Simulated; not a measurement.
# Changed inputs in constrained RPA: CrI2 (1T sheet), part 2 of 2

Aim: hold the target of a cRPA run on CrI2 (1T sheet) and move one thing at a time.

Constrained RPA on PBE, plane waves, PAW.

So far. Step 3 (Changed: 3×3×1 mesh): On the Cr t2g shell, screening brings the on-site interaction from 16.2 eV down to U = 3.06 eV. Step 5 (Changed: accuracy low): On the Cr t2g shell, screening brings the on-site interaction from 15.8 eV down to U = 2.77 eV.

## Step 6: Changed: a wide Fermi-Dirac smearing

File input.yaml:

```yaml
crystal:
  lattice:
    - [0.0, 2.72005623, 2.72005623]
    - [2.72005623, -2.72005623, 0.0]
    - [17.65698339, 17.65698339, -17.65698339]
  atoms:
    - { symbol: Cr, position: [0.0, 0.0, 0.3170311585] }
    - { symbol: I, position: [0.3333333333, 0.6666666667, 0.3681783077] }
    - { symbol: I, position: [0.6666666667, 0.3333333333, 0.2658840092] }
  periodic: [true, true, false]
kpoints:
  mp_grid: { grid: [6, 6, 1] }
hamiltonian:
  xc: pbe
scf:
  occupations: { method: fermi_dirac, width: 0.5 }
  n_extra_bands: 19
  max_iter: 150
  lower_state_search: "off"
output:
  crpa:
    kmesh: [6, 6, 1]
    target_bands: [v2, c1]
    projections: [{ species: Cr, l: d, shell: 3, orbitals: [dxz, dyz, dxy] }]
```

Started as:

```bash
$ dft run input.yaml --threads 4 --pin off --max-ram 14745MiB --backend cpu --events-out ev --progress --plain --runs-dir out
```

Numbers of over 12 decimals in the logs are rounded to 6 here.

What it wrote:

```text
scf.n_extra_bands = 19 over 24 filled bands (N_el = 48.0): the run solves 43 bands
Engine: dft, aarch64-unknown-linux-gnu
Pseudopotentials: kind: paw
Pseudopotential: Cr, paw, valence charge 14, recommended cutoff 420 eV (normal), Cr.paw
Pseudopotential: I, paw, valence charge 17, recommended cutoff 420 eV (normal), I.paw
Functional definition: PBE
  parameter kappa = 0.804
  parameter beta = 0.066725
  exchange = pbe_x(kappa = kappa, mu = beta*pi^2/3)
  correlation = pbe_c(beta = beta)
Crystal: 3 atoms, lattice volume = 391.916 Å³
[...]
Error: refused after 8 iterations: slab_electrons_in_vacuum = 4.92e-6 (threshold 1.00e-6); electrons that its smearing lays highest leave the slab for the vacuum on both its sides, from a quarter of the vector that does not repeat out to the cut: the least energy of a wave there at their k-point stands 1.2 eV under their level, and 4.92e-6 e/Å² of theirs stand a quarter out or further, so that the energy and levels can hang on that vector's length. Under a cutoff below the recommended one the basis itself can leave a density there or draw electrons out: first raise basis.ecutwfc. Narrow scf.occupations.width, or fill by another scf.occupations.method. [rest of the remark cut]
```

Elapsed: 3.1 s, on 4 threads of Arm Neoverse V1, shared host; peak memory 0.75 GiB.

Residual by cycle:

cycle, log10 residual and a bar from the least value:
```
        1       -1.4 ##############################
        2       -2.1 ###########################
        3       -2.6 #########################
        4       -3.2 #######################
        5       -4.2 ###################
        6       -5.8 ############
        7       -6.7 ########
        8       -8.7
```

The run ended with an error.

After 8 cycles the residual stands at 2.2e-9.

The program's message: “Error: refused after 8 iterations: slab_electrons_in_vacuum = 4.92e-6 (threshold 1.00e-6); electrons that its smearing lays highest leave the slab for the vacuum on both its sides, from a quarter of t …”

The fault put into this input: a wide Fermi-Dirac smearing.

## Step 7: Changed: potentials

input.yaml: that of step 6 with these lines changed.

```diff
@@ -14,4 +14,5 @@
   xc: pbe
+  pseudopotentials: { kind: paw, source: dft }
 scf:
-  occupations: { method: fermi_dirac, width: 0.5 }
+  occupations: { method: gaussian, width: 0.08 }
   n_extra_bands: 19
```

What it wrote:

```text
[...]
Crystal: 3 atoms, lattice volume = 391.916 Å³
Basis set: ecut = 930 eV, 25389 PW (Γ)
Bands: 43, of which v1, the nominal top of the filled ones, is band 24 counted from 1 (23 counted from 0)
Symmetry: 12 space group operations
[...]
k-points: 7 of 36
[...]
the weakly bound empty levels are not read free of the cell's end (no_gap_told)
[...]
χ-basis size per q: N_G = 1386..1439
[...]
Site 0, 3D, 3 of 5 d orbitals (Wannier functions 1, 2, 3; wannier90's mr 2, 3, 5):
      screened: U = 2.7717 eV, U' = 1.9772 eV, J = 0.3745 eV
      screened, to within: U = 3.9e-3 eV, U' = 3.9e-3 eV, J = 6.4e-4 eV
      bare: V = 15.8350 eV, V' = 14.7004 eV, J = 0.5520 eV
[...]
[key lines of the parts left out:]
SCF converged after 10 iterations
Free energy (F): -18408.166258 eV
Fermi energy:    -3.953375 eV
```

The job ended after 12 min (4 threads; peak memory 7 GiB).

Numbers from this step:

```yaml
u: 2.772 eV
u_prime_inter_orbital: 1.977 eV
j: 0.3745 eV
bare_v: 15.84 eV
bare_j: 0.5520 eV
stated_bound_on_u: 0.003864 eV
u_over_bare_v: 0.1750
electrons_in_the_window: 4.000
head_of_the_constrained_inverse_dielectric_matrix: 0.5519
least_eigenvalue_of_the_projection_s_overlap: 0.8080
target_functions: 3
bands_in_the_sums: 50
width_of_the_target_bands: 1.010 eV
weight_of_the_projected_orbitals_in_the_window: 0.9099
```

On the Cr t2g shell, screening brings the on-site interaction from 15.8 eV down to U = 2.77 eV.

## Step 8: Changed: strain +3%

The cell differs from the one that the last finished run ended in (a 3.847 → 3.962 Å, b 3.847 → 3.962 Å).

input.yaml: that of step 7 with these lines changed.

```diff
@@ -2,4 +2,4 @@
   lattice:
-    - [0.0, 2.72005623, 2.72005623]
-    - [2.72005623, -2.72005623, 0.0]
+    - [0.0, 2.8016579169, 2.8016579169]
+    - [2.8016579169, -2.8016579169, 0.0]
     - [17.65698339, 17.65698339, -17.65698339]
@@ -14,3 +14,2 @@
   xc: pbe
-  pseudopotentials: { kind: paw, source: dft }
 scf:
@@ -25 +24,6 @@
     projections: [{ species: Cr, l: d, shell: 3, orbitals: [dxz, dyz, dxy] }]
+  local_orbitals:
+    kmesh: [12, 12, 1]
+    orbitals: [{ species: Cr, l: d, shell: 3, orbitals: [dxz, dyz, dxy] }]
+    window: { bands: [v2, c1] }
+    seedname: lo
```

What it wrote:

```text
[...]
Crystal: 3 atoms, lattice volume = 415.784 Å³
Basis set: ecut = 420 eV, 8215 PW (Γ)
Bands: 43, of which v1, the nominal top of the filled ones, is band 24 counted from 1 (23 counted from 0)
Symmetry: 12 space group operations
[...]
k-points: 7 of 36
[...]
bands read: the sum over 50 bands ends inside a degenerate multiplet in 2 slots, whose members it reads at an even weight; the widest, k=14: bands 50 to 51 (counted from 1) at 1/2 each
  χ-basis size per q: N_G = 1486..1518
[...]
Site 0, 3D, 3 of 5 d orbitals (Wannier functions 1, 2, 3; wannier90's mr 2, 3, 5):
      screened: U = 2.7858 eV, U' = 1.9735 eV, J = 0.3825 eV
      screened, to within: U = 3.9e-3 eV, U' = 3.9e-3 eV, J = 6.5e-4 eV
      bare: V = 16.1362 eV, V' = 14.9754 eV, J = 0.5665 eV
[...]
[key lines of the parts left out:]
SCF converged after 9 iterations
Free energy (F): -18402.813992 eV
Fermi energy:    -4.063011 eV
```

The job ended after 4.1 min (4 threads; peak memory 2.5 GiB; 15 min of CPU time).

Numbers from this step:

```yaml
u: 2.786 eV
u_prime_inter_orbital: 1.973 eV
j: 0.3825 eV
bare_v: 16.14 eV
bare_j: 0.5665 eV
stated_bound_on_u: 0.003838 eV
u_over_bare_v: 0.1726
electrons_in_the_window: 4
head_of_the_constrained_inverse_dielectric_matrix: 0.5626
least_eigenvalue_of_the_projection_s_overlap: 0.8335
target_functions: 3
bands_in_the_sums: 50
r_m_s_miss_of_the_model_bands: 7.12e-4 eV
width_of_the_target_bands: 0.8378 eV
weight_of_the_projected_orbitals_in_the_window: 0.9211
```

On the Cr t2g shell, screening brings the on-site interaction from 16.1 eV down to U = 2.79 eV.

## Step 9: Side by side

Times are wall times on 4 threads of Arm Neoverse V1, shared host, good to a factor of about two.

| run | bare V (eV) | U (eV) | J (eV) | bound on U (eV) | width (eV) | time |
| --- | --- | --- | --- | --- | --- | --- |
| target window | 15.83 | 2.771 | 0.376 | 0.0037 | 1.01 | 5.6 min |
| 3×3×1 mesh | 16.17 | 3.062 | 0.389 | 0.0048 | 1.01 | 81 s |
| accuracy low | 15.83 | 2.769 | 0.375 | 0.0500 | 1.01 | 3.6 min |
| potentials | 15.84 | 2.772 | 0.375 | 0.0039 | 1.01 | 12 min |
| strain +3% | 16.14 | 2.786 | 0.383 | 0.0038 | 0.84 | 4.1 min |

## Step 10: What came out

| Quantity | Value |
| --- | --- |
| target window | U 2.77 eV, J 0.38 eV |
| 3×3×1 mesh | U 3.06 eV, J 0.39 eV |
| accuracy low | U 2.77 eV, J 0.38 eV |
| potentials | U 2.77 eV, J 0.37 eV |
| strain +3% | U 2.79 eV, J 0.38 eV |

In words: 3×3×1 mesh moves U by +0.29 eV at 0.24 times the time. Accuracy low moves U by −0.001 eV (within the solver's bounds, for the mean over orbitals). Potentials moves U by +0.001 eV (within the solver's bounds, for the mean over orbitals) at 2.2 times the time. Strain +3% moves U by +0.01 eV. The printed bound covers the solver alone, not the mesh, and no denser mesh than the base was run. The parent state is non-magnetic and the interaction static (zero frequency); U depends on the window and the orbitals, so it belongs to this model alone. A model of the t2g bands alone assumes low spin; where the ion is high-spin, as for many Cr, Mn, Fe and Co compounds, the eg bands are needed too.

[Paths, hosts, dates, memory and timing lines, banners, echoed tables and standing remarks are left out of the program output.]

[Logs are printed without paths, hosts, clocks, repeated set-up lines and the standing remarks that a program may print on its own settings, such as how far it seeks lower states.]

[Runs of the session that timed out or met a known fault of the program may be left out.]

[Hosts, paths, dates, database ids (printed as entryN), source tags and the programs' standing remarks are cut or masked in the printed files.]
